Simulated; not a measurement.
**Slab bands of Ag(111)-(√3×√3)R30°-As surface alloy**

Wanted: the bands of Ag(111)-(√3×√3)R30°-As surface alloy, and its levels against the vacuum.

Method: plane-wave DFT, LDA, built-in PAW, in the first sound run; inputs show where later runs differ.

### Step 1. Starting point

The cell holds 15 atoms: 14 Ag and 1 As. Cell: a = 5.009 Å, b = 5.009 Å, c = 28.045 Å, α = 90.0°, β = 90.0°, γ = 60.0°. Vacuum lies along c.

### Step 2. Relaxing the slab

The structure is relaxed first, because levels and dipoles at a surface follow the positions of the outer atoms.

input.yaml

```yaml
crystal:
  lattice:
    - [5.009206524, 0.0, 0.0]
    - [2.504603262, 4.3381001026, 0.0]
    - [0.0, 0.0, 28.0454504039]
  atoms:
    - { symbol: Ag, position: [0.0, 0.33333333, 0.3209076649] }
    - { symbol: Ag, position: [0.33333333, 0.66666667, 0.3209076649] }
    - { symbol: Ag, position: [0.66666667, 0.0, 0.3209076649] }
    - { symbol: Ag, position: [0.0, 0.0, 0.4051053714] }
    - { symbol: Ag, position: [0.33333333, 0.33333333, 0.4051053714] }
    - { symbol: Ag, position: [0.66666667, 0.66666667, 0.4051053714] }
    - { symbol: Ag, position: [0.0, 0.66666667, 0.4893030778] }
    - { symbol: Ag, position: [0.33333333, 0.0, 0.4893030778] }
    - { symbol: Ag, position: [0.66666667, 0.33333333, 0.4893030778] }
    - { symbol: Ag, position: [0.0, 0.33333333, 0.5735007843] }
    - { symbol: Ag, position: [0.33333333, 0.66666667, 0.5735007843] }
    - { symbol: Ag, position: [0.66666667, 0.0, 0.5735007843] }
    - { symbol: Ag, position: [0.0, 0.0, 0.6576984908] }
    - { symbol: Ag, position: [0.33333333, 0.33333333, 0.6576984908] }
    - { symbol: As, position: [0.66666667, 0.66666667, 0.6790923351] }
kpoints:
  mp_grid: { grid: [12, 12, 1] }
hamiltonian:
  xc: lda
scf:
  occupations: { method: fermi_dirac, width: 0.1 }
  convergence: { dr2_threshold: 1.0e-08 }
efield:
  axis: 3
  dipole_correction: true
  ramp_position: 0.97
  ramp_width: 0.06
relax:
  f_tol: 0.01
  max_steps: 60
  constraints: [{ sites: [0, 1, 2, 3, 4, 5] }]
output:
  write_potential: true
  write_density: true
  volumetric_format: npy
```

On the command line:

```
dft run input.yaml --threads 4 --pin off --max-ram 12288MiB --backend cpu --events-out ev --progress --plain --runs-dir out
```

Numbers of over 12 decimals in the logs are rounded to 6 here.

What it wrote:

```text
Engine: dft, aarch64-unknown-linux-gnu
Pseudopotentials: kind: paw
Pseudopotential: Ag, paw, valence charge 19, recommended cutoff 420 eV (normal), Ag.paw
Pseudopotential: As, paw, valence charge 15, recommended cutoff 420 eV (normal), As.paw
Functional definition: SPW92
  exchange = slater_x
  correlation = pw_c
Crystal: 15 atoms, lattice volume = 609.440 Å³
Basis set: ecut = 420 eV, 12003 PW (Γ)
Bands: 169, of which v1, the nominal top of the filled ones, is band 141 counted from 1 (140 counted from 0)
Symmetry: 6 space group operations
Space group: P31m (ITA 157), of the structure as read, at distance tolerance 8.5e-5 Å
k-points: 19 of 144 (time reversal used)
Non-local potential: Ag, projectors of the file, l = 0: 3, l = 1: 2, l = 2: 2, l = 3: 1
Non-local potential: As, projectors of the file, l = 0: 2, l = 1: 2, l = 2: 3, l = 3: 1
PAW form: soft (Blöchl's): semilocal exchange-correlation on the pseudo side does not see the compensation charge
PAW frozen core: Ag, regenerated for the run's functional, and the local potential with it (the file was generated under x = pbe(κ = 0.804, μ = 0.219515), c = pbe(β = 0.066725))
PAW frozen core: As, regenerated for the run's functional, and the local potential with it (the file was generated under x = pbe(κ = 0.804, μ = 0.219515), c = pbe(β = 0.066725))
PAW one-centre angular grid: Ag, 590 points (default); XC on 64 Gauss nodes
PAW one-centre angular grid: As, 590 points (default); XC on 64 Gauss nodes
Initial density: superposition of atomic densities (neutral atoms: chi_scale 0, normalization atom), corrected by the library's trained network
Initial wavefunctions: pseudopotential atomic-orbital guess
Functional: x = slater, c = lda
SCF iter   1: F=—  HF=-109184.086058 eV  |F-HF|=—  |Δ(HF+E_count)|=         —  Δρ=8.45e-3  dr2=6.41e-1  ethr=1.77e-3  p=-0.013 e·Å  D=-3.76e-3 V/Å  ΔV_dip=0.11 eV  dr2_dipole=1.60e-1  V_vac-E_F(+/−)=4.90/4.80 eV  ⟨swp⟩=6.4  Hψ=12575  notcnv=0  defer=228
efield: sawtooth ramp at fractional position 0.9700 (set: `efield.ramp_position`, or a place that a band, a saddle search or an elastic batch's reference lends), width 0.0600; the density the first Hamiltonian is built on has a dipole p = -0.013 e·Å; the dipole correction subtracts the counter field D = -3.76e-3 V/Å, which shifts the + side's vacuum level by +0.11 eV against the − side's; the planar-averaged density in the ramp window peaks in size at 7.9e-6 e/Å³
preconditioner: auto → LDOS  [metal: Δε(μ)=0.026 eV  Ē_g=9.147 eV  σ=0.100 eV  W_gap=0.06  n_scr=122 (ndim 8)  ℏωp=19.0 eV  f_vac=0.537  D(μ)=4.60/eV (n_scr^D=10)  β→1.0]
SCF iter   2: F=—  HF=-109184.220128 eV  |F-HF|=—  |Δ(HF+E_count)|=   1.34e-1  Δρ=1.25e-2  dr2=7.79e-1  ethr=2.28e-4  p=-0.024 e·Å  D=-7.26e-3 V/Å  ΔV_dip=0.20 eV  dr2_dipole=4.45e-3  V_vac-E_F(+/−)=5.10/4.89 eV  ⟨swp⟩=2.1  Hψ=6604  notcnv=0  defer=316
SCF iter   3: F=—  HF=-109184.002559 eV  |F-HF|=—  |Δ(HF+E_count)|=   2.18e-1  Δρ=3.34e-3  dr2=5.18e-2  ethr=2.28e-4  p=-0.023 e·Å  D=-6.78e-3 V/Å  ΔV_dip=0.19 eV  dr2_dipole=4.15e-5  V_vac-E_F(+/−)=5.05/4.86 eV  ⟨swp⟩=2.0  Hψ=4593  notcnv=0  defer=316
SCF iter   4: F=—  HF=-109183.984590 eV  |F-HF|=—  |Δ(HF+E_count)|=   1.80e-2  Δρ=4.69e-4  dr2=1.37e-3  ethr=1.84e-5  p=-0.021 e·Å  D=-6.36e-3 V/Å  ΔV_dip=0.18 eV  dr2_dipole=4.14e-5  V_vac-E_F(+/−)=5.03/4.85 eV  ⟨swp⟩=3.0  Hψ=7092  notcnv=0  defer=308
SCF iter   5: F=—  HF=-109183.984212 eV  |F-HF|=—  |Δ(HF+E_count)|=   3.78e-4  Δρ=1.67e-4  dr2=1.64e-4  ethr=4.87e-7  p=-0.022 e·Å  D=-6.63e-3 V/Å  ΔV_dip=0.19 eV  dr2_dipole=4.21e-6  V_vac-E_F(+/−)=5.04/4.85 eV  ⟨swp⟩=2.2  Hψ=4780  notcnv=0  defer=308
SCF iter   6: F=—  HF=-109183.984179 eV  |F-HF|=—  |Δ(HF+E_count)|=   3.29e-5  Δρ=2.14e-5  dr2=2.45e-6  ethr=5.84e-8  p=-0.022 e·Å  D=-6.66e-3 V/Å  ΔV_dip=0.19 eV  dr2_dipole=5.86e-7  V_vac-E_F(+/−)=5.04/4.85 eV  ⟨swp⟩=2.2  Hψ=5150  notcnv=0  defer=308
SCF iter   7: F=—  HF=-109183.984336 eV  |F-HF|=—  |Δ(HF+E_count)|=   1.57e-4  Δρ=1.16e-5  dr2=9.38e-7  ethr=8.72e-10  p=-0.023 e·Å  D=-6.68e-3 V/Å  ΔV_dip=0.19 eV  dr2_dipole=7.42e-8  V_vac-E_F(+/−)=5.04/4.85 eV  ⟨swp⟩=3.0  Hψ=6813  notcnv=0  defer=308
SCF iter   8: F=—  HF=-109183.984336 eV  |F-HF|=—  |Δ(HF+E_count)|=   1.83e-7  Δρ=1.85e-6  dr2=2.21e-8  ethr=3.34e-10  p=-0.023 e·Å  D=-6.70e-3 V/Å  ΔV_dip=0.19 eV  dr2_dipole=1.63e-9  V_vac-E_F(+/−)=5.04/4.85 eV  ⟨swp⟩=2.0  Hψ=4506  notcnv=0  defer=308
SCF iter   9: F=-109183.984336 eV  HF=-109183.984336 eV  |F-HF|=6.11e-10  |Δ(HF+E_count)|=   4.74e-9  Δρ=7.10e-7  dr2=3.68e-9  ethr=3.56e-12  p=-0.023 e·Å  D=-6.70e-3 V/Å  ΔV_dip=0.19 eV  dr2_dipole=6.93e-11  V_vac-E_F(+/−)=5.04/4.85 eV  ⟨swp⟩=9.0  Hψ=19351  notcnv=0
SCF 1 converged in 9 iterations: F = -109183.984336 eV  dr2 = 3.68e-9
  greatest PAW one-centre occupation: 1.002 electrons in one spin orbital (limit 2), on the Ag atom at site 8 (counted from 0), in its partial waves of l = 0
relax step   1: F+E_penalty+E_count = -109183.98433587 eV  Δ(F+E_penalty+E_count) = +0.000e0 eV  max|allowed force component| = 1.051e0 eV/Å  Δτ_max = 0.0000 Å  (9 SCF iters, accepted)
Initial density: handed on by an earlier stage of this run
Initial wavefunctions: those handed on with the density
iter 1 solved again at ethr=2.74e-5 eV; its pass at ethr=3.10e-3 eV (dr2=7.69e-2 eV) is discarded
SCF iter   1: F=—  HF=-109184.191517 eV  |F-HF|=—  |Δ(HF+E_count)|=         —  Δρ=1.69e-3  dr2=5.89e-2  ethr=2.74e-5  p=-0.023 e·Å  D=-6.70e-3 V/Å  ΔV_dip=0.19 eV  dr2_dipole=2.79e-2  V_vac-E_F(+/−)=5.02/4.83 eV  ⟨swp⟩=2.0  Hψ=11087  notcnv=0  defer=281
efield: sawtooth ramp at fractional position 0.9700 (set: `efield.ramp_position`, or a place that a band, a saddle search or an elastic batch's reference lends), width 0.0600; the density the first Hamiltonian is built on has a dipole p = -0.023 e·Å; the dipole correction subtracts the counter field D = -6.70e-3 V/Å, which shifts the + side's vacuum level by +0.19 eV against the − side's; the planar-averaged density in the ramp window peaks in size at 7.3e-7 e/Å³
preconditioner: auto → LDOS  [metal: Δε(μ)=0.050 eV  Ē_g=9.307 eV  σ=0.100 eV  W_gap=0.12  n_scr=122 (ndim 8)  ℏωp=19.0 eV  f_vac=0.541  D(μ)=4.33/eV (n_scr^D=10)  β→1.0]
SCF iter   2: F=—  HF=-109184.187169 eV  |F-HF|=—  |Δ(HF+E_count)|=   4.35e-3  Δρ=6.50e-4  dr2=3.53e-3  ethr=2.10e-5  p=-0.011 e·Å  D=-3.27e-3 V/Å  ΔV_dip=0.09 eV  dr2_dipole=7.24e-5  V_vac-E_F(+/−)=4.94/4.85 eV  ⟨swp⟩=2.0  Hψ=4609  notcnv=0  defer=281
[...]
relax step   4: F+E_penalty+E_count = -109184.49613066 eV  Δ(F+E_penalty+E_count) = -1.369e-1 eV  max|allowed force component| = 5.249e-1 eV/Å  Δτ_max = 0.1950 Å  (8 SCF iters, accepted)
[...]
relax step   5: F+E_penalty+E_count = -109184.60926926 eV  Δ(F+E_penalty+E_count) = -1.131e-1 eV  max|allowed force component| = 2.690e-1 eV/Å  Δτ_max = 0.2000 Å  (9 SCF iters, accepted)
[...]
relax step   6: F+E_penalty+E_count = -109184.64282954 eV  Δ(F+E_penalty+E_count) = -3.356e-2 eV  max|allowed force component| = 1.342e-2 eV/Å  Δτ_max = 0.1595 Å  (8 SCF iters, accepted)
SCF iter   1: F=—  HF=-109184.643017 eV  |F-HF|=—  |Δ(HF+E_count)|=         —  Δρ=2.15e-4  dr2=2.74e-4  ethr=8.51e-7  p=0.009 e·Å  D=2.63e-3 V/Å  ΔV_dip=-0.07 eV  dr2_dipole=8.66e-6  V_vac-E_F(+/−)=4.78/4.86 eV  ⟨swp⟩=3.0  Hψ=7704  notcnv=0  defer=319
efield: sawtooth ramp at fractional position 0.9700 (set: `efield.ramp_position`, or a place that a band, a saddle search or an elastic batch's reference lends), width 0.0600; the density the first Hamiltonian is built on has a dipole p = 0.009 e·Å; the dipole correction subtracts the counter field D = 2.63e-3 V/Å, which shifts the + side's vacuum level by -0.07 eV against the − side's; the planar-averaged density in the ramp window peaks in size at 5.3e-7 e/Å³
preconditioner: auto → LDOS  [metal: Δε(μ)=0.032 eV  Ē_g=9.494 eV  σ=0.100 eV  W_gap=0.08  n_scr=122 (ndim 8)  ℏωp=19.0 eV  f_vac=0.557  D(μ)=5.02/eV (n_scr^D=10)  β→1.0]
SCF iter   2: F=—  HF=-109184.642946 eV  |F-HF|=—  |Δ(HF+E_count)|=   7.11e-5  Δρ=1.63e-4  dr2=3.00e-4  ethr=9.76e-8  p=0.009 e·Å  D=2.54e-3 V/Å  ΔV_dip=-0.07 eV  dr2_dipole=5.00e-5  V_vac-E_F(+/−)=4.78/4.86 eV  ⟨swp⟩=2.5  Hψ=6551  notcnv=0  defer=319
SCF iter   3: F=—  HF=-109184.642867 eV  |F-HF|=—  |Δ(HF+E_count)|=   7.87e-5  Δρ=2.30e-5  dr2=8.13e-6  ethr=9.76e-8  p=0.009 e·Å  D=2.66e-3 V/Å  ΔV_dip=-0.07 eV  dr2_dipole=2.41e-6  V_vac-E_F(+/−)=4.78/4.86 eV  ⟨swp⟩=2.1  Hψ=4806  notcnv=0  defer=319
SCF iter   4: F=—  HF=-109184.643015 eV  |F-HF|=—  |Δ(HF+E_count)|=   1.47e-4  Δρ=2.43e-5  dr2=3.12e-6  ethr=2.89e-9  p=0.009 e·Å  D=2.65e-3 V/Å  ΔV_dip=-0.07 eV  dr2_dipole=3.05e-9  V_vac-E_F(+/−)=4.78/4.86 eV  ⟨swp⟩=2.9  Hψ=6280  notcnv=0  defer=319
SCF iter   5: F=—  HF=-109184.643014 eV  |F-HF|=—  |Δ(HF+E_count)|=   8.45e-7  Δρ=2.27e-6  dr2=4.91e-8  ethr=1.11e-9  p=0.009 e·Å  D=2.66e-3 V/Å  ΔV_dip=-0.07 eV  dr2_dipole=5.53e-9  V_vac-E_F(+/−)=4.78/4.86 eV  ⟨swp⟩=2.2  Hψ=5397  notcnv=0  defer=319
SCF iter   6: F=-109184.643014 eV  HF=-109184.643014 eV  |F-HF|=3.20e-10  |Δ(HF+E_count)|=   2.08e-9  Δρ=7.09e-7  dr2=2.80e-9  ethr=3.56e-12  p=0.009 e·Å  D=2.66e-3 V/Å  ΔV_dip=-0.07 eV  dr2_dipole=5.23e-11  V_vac-E_F(+/−)=4.78/4.86 eV  ⟨swp⟩=9.3  Hψ=20489  notcnv=0
SCF 7 converged in 6 iterations: F = -109184.643014 eV  dr2 = 2.80e-9
relax step   7: F+E_penalty+E_count = -109184.64301411 eV  Δ(F+E_penalty+E_count) = -1.846e-4 eV  max|allowed force component| = 2.592e-3 eV/Å  Δτ_max = 0.0076 Å  (6 SCF iters, accepted)
NSCF: frozen V_eff on 19 k-points
the band table was solved once a step of the walk had ended and its energy, with any forces and stress, was formed, with the checks that follow a solve (14658 applications of the Hamiltonian). They found nothing against the state; the energy, forces and stress were not computed again (output.eigenvalues in the input reference)
WARN: The output density's exchange-correlation potential varies sharply where the density is thin. Do not read a vacuum level from v_tot or v_xc, or from such a field of the output density. On a cell that repeats whose density bears no net charge and no dipole along the vacuum's axis use v_es (v_loc + v_h of the components); under efield.dipole_correction with no amplitude use v_es + v_field, which holds any externa [...]
SCF converged after 6 iterations
Free energy (F): -109184.643014 eV
Harris-Foulkes:  -109184.643014 eV  (|F-HF|=3.20e-10)
Internal energy: -109184.481814 eV  (E = F + TS)
E sigma→0 (E₀):  -109184.562414 eV
Entropy (-TS):   -0.161200 eV (-10.747 meV/atom)
Fermi energy:    4.271223 eV
Dipole field:    D = 0.002657 V/Å  (p = 0.008949 e·Å, saw-weighted, corrected)
Work function:   Φ+ = 4.7816 eV   Φ− = 4.8561 eV
Levels:          The Fermi level and band energies are counted from a zero that moves with the ramp; work functions are not
--- Per-component energies (eV) ---
  E_band       = -7064.539707
  E_kinetic    = 7488.489514
  E_local      = -589387.439402  (includes V_loc(G=0)·N_el)
  E_nonlocal   = 547.417856
  E_hartree    = 291604.065778
  E_xc         = -2647.928225
  E_vxc        = -3360.672337  (∫ρ·V_xc dr)
  E_paw        = -54539.522008  (= ΣΔE_a)
  E_vpaw       = -5560.848023  (= ΣTr[D̂ρ^β])
  E_aug_tail   = 0.003664  (compensation charges beyond the density's cutoff)
  E_efield     = 0.000012  (sawtooth field / dipole correction)
  E_vefield    = 0.364396  (∫n·V_field dr)
  E_ewald      = 237738.208462
  E_core_change = 12.222535  (= ΣΔE_core)
  E_smearing   = -0.161200  (= −TS)
  E_closure    = 0.000000  (closes the sum)
  Σ components = -109184.643014   (vs F -109184.643014, Δ=0.00e0)
--- Forces (eV/Å), atoms counted from 1 ---
  atom   1  Ag     0.00164609    -0.00285110     0.35788727
  atom   2  Ag    -0.00329217     0.00000000     0.35788727
  atom   3  Ag     0.00164609     0.00285110     0.35788727
  atom   4  Ag     0.00000000    -0.00000000    -0.41455086
  atom   5  Ag     0.00000000     0.00000000    -0.41455086
  atom   6  Ag     0.00000000     0.00000000    -0.24047160
  atom   7  Ag     0.00091199     0.00000000    -0.00071374
  atom   8  Ag    -0.00045600     0.00078981    -0.00071374
  atom   9  Ag    -0.00045600    -0.00078981    -0.00071374
  atom  10  Ag     0.00030084    -0.00052108     0.00103293
  atom  11  Ag    -0.00060169     0.00000000     0.00103293
  atom  12  Ag     0.00030084     0.00052108     0.00103293
  atom  13  Ag     0.00000000    -0.00000000    -0.00259200
  atom  14  Ag     0.00000000     0.00000000    -0.00259200
  atom  15  As     0.00000000     0.00000000    -0.00013038
  max |Σ_I F_I| component: 2.68e-4 eV/Å
--- Band table (eV; the first three rows and the last of 19) ---
  k-point 0: bands = [... 137 lower, 4.1261, 4.5154, 4.5154, 6.8927, 6.8927, 7.1101, 7.3388, 7.4832, ... 24 higher]
  k-point 1: bands = [... 137 lower, 4.2400, 4.3136, 4.4710, 6.1446, 6.4995, 6.8094, 6.8807, 7.2239, ... 24 higher]
  k-point 2: bands = [... 137 lower, 3.8661, 4.2895, 4.6581, 4.9915, 5.8609, 5.9961, 6.2532, 6.7687, ... 24 higher]
  k-point 18: bands = [... 137 lower, 1.9054, 2.4681, 2.4681, 3.4153, 4.2587, 4.2587, 5.1720, 6.4296, ... 24 higher]
--- Relaxed structure (7 steps of the walk, 7 accepted, 0 SCFs on fresh bases) ---
  F+E_penalty+E_count = -109184.64301411 eV   max|allowed force component| = 2.592e-3 eV/Å
  atoms:
    - { symbol: Ag, position: [1.6666666935449825e-9, 0.333333, 0.320908] }
    - { symbol: Ag, position: [0.333333, 0.666667, 0.320908] }
    - { symbol: Ag, position: [0.666667, 1.6666666738076838e-9, 0.320908] }
    - { symbol: Ag, position: [0.0, 0.0, 0.4051053714] }
    - { symbol: Ag, position: [0.333333, 0.333333, 0.4051053714] }
    - { symbol: Ag, position: [0.666667, 0.666667, 0.4051053714] }
    - { symbol: Ag, position: [0.003274, 0.666667, 0.485559] }
    - { symbol: Ag, position: [0.330059, 0.003274, 0.485559] }
    - { symbol: Ag, position: [0.666667, 0.330059, 0.485559] }
    - { symbol: Ag, position: [-0.00146768, 0.334801, 0.566162] }
    - { symbol: Ag, position: [0.334801, 0.666667, 0.566162] }
    - { symbol: Ag, position: [0.666667, -0.00146768, 0.566162] }
    - { symbol: Ag, position: [-1.229899395482046e-18, 2.4597987909640928e-18, 0.647417] }
    - { symbol: Ag, position: [0.333333, 0.333333, 0.647417] }
    - { symbol: As, position: [0.666667, 0.666667, 0.645196] }
```

The job ended after 6.3 min (4 threads of Arm Neoverse V1, shared host; peak memory 2.7 GiB).

The steps of the relaxation:

```csv
step,energy less that of the first step (eV),largest force component (eV/Å)
1,0.0000,1.0507
2,-0.2021,0.9007
3,-0.3749,0.7654
4,-0.5118,0.5249
5,-0.6249,0.2690
6,-0.6585,0.0134
7,-0.6587,0.0026
```

The run keeps the 6 symmetry operations that it works with, so distortions that break them were not tested.

The atoms that moved most (Å):

```csv
atom,dx,dy,dz,length
As15,0.000,0.000,-0.951,0.951
Ag14,0.000,0.000,-0.288,0.288
Ag13,0.000,0.000,-0.288,0.288
Ag10,-0.004,0.006,-0.206,0.206
Ag12,-0.004,-0.006,-0.206,0.206
Ag11,0.007,0.000,-0.206,0.206
Ag9,-0.008,-0.014,-0.105,0.106
Ag7,0.016,0.000,-0.105,0.106
```

Numbers from this step:

```yaml
energy_at_zero_smearing: -109184.5624 eV
work_function_upper_face: 4.782 eV
work_function_lower_face: 4.856 eV
dipole_along_the_normal: 0.008949 e·Å
step_between_the_vacuum_levels: -0.07456 eV
```

The relaxation took 7 steps and lowered the energy by 0.66 eV; the largest force on the free atoms ends at 0.0026 eV/Å.

The work function of the upper face is 4.78 eV.

(Part 1 of 3 ends here.)

[Logs are printed without paths, hosts, clocks, repeated set-up lines and the standing remarks that a program may print on its own settings, such as how far it seeks lower states.]

[Hosts, paths, dates, database ids (printed as entryN), source tags and the programs' standing remarks are cut or masked in the printed files.]

[Maps of the electrostatic potential energy from the program leave out the sawtooth potential of an applied field or a dipole correction, so their vacuum need not be flat; planar profiles and work functions include it.]
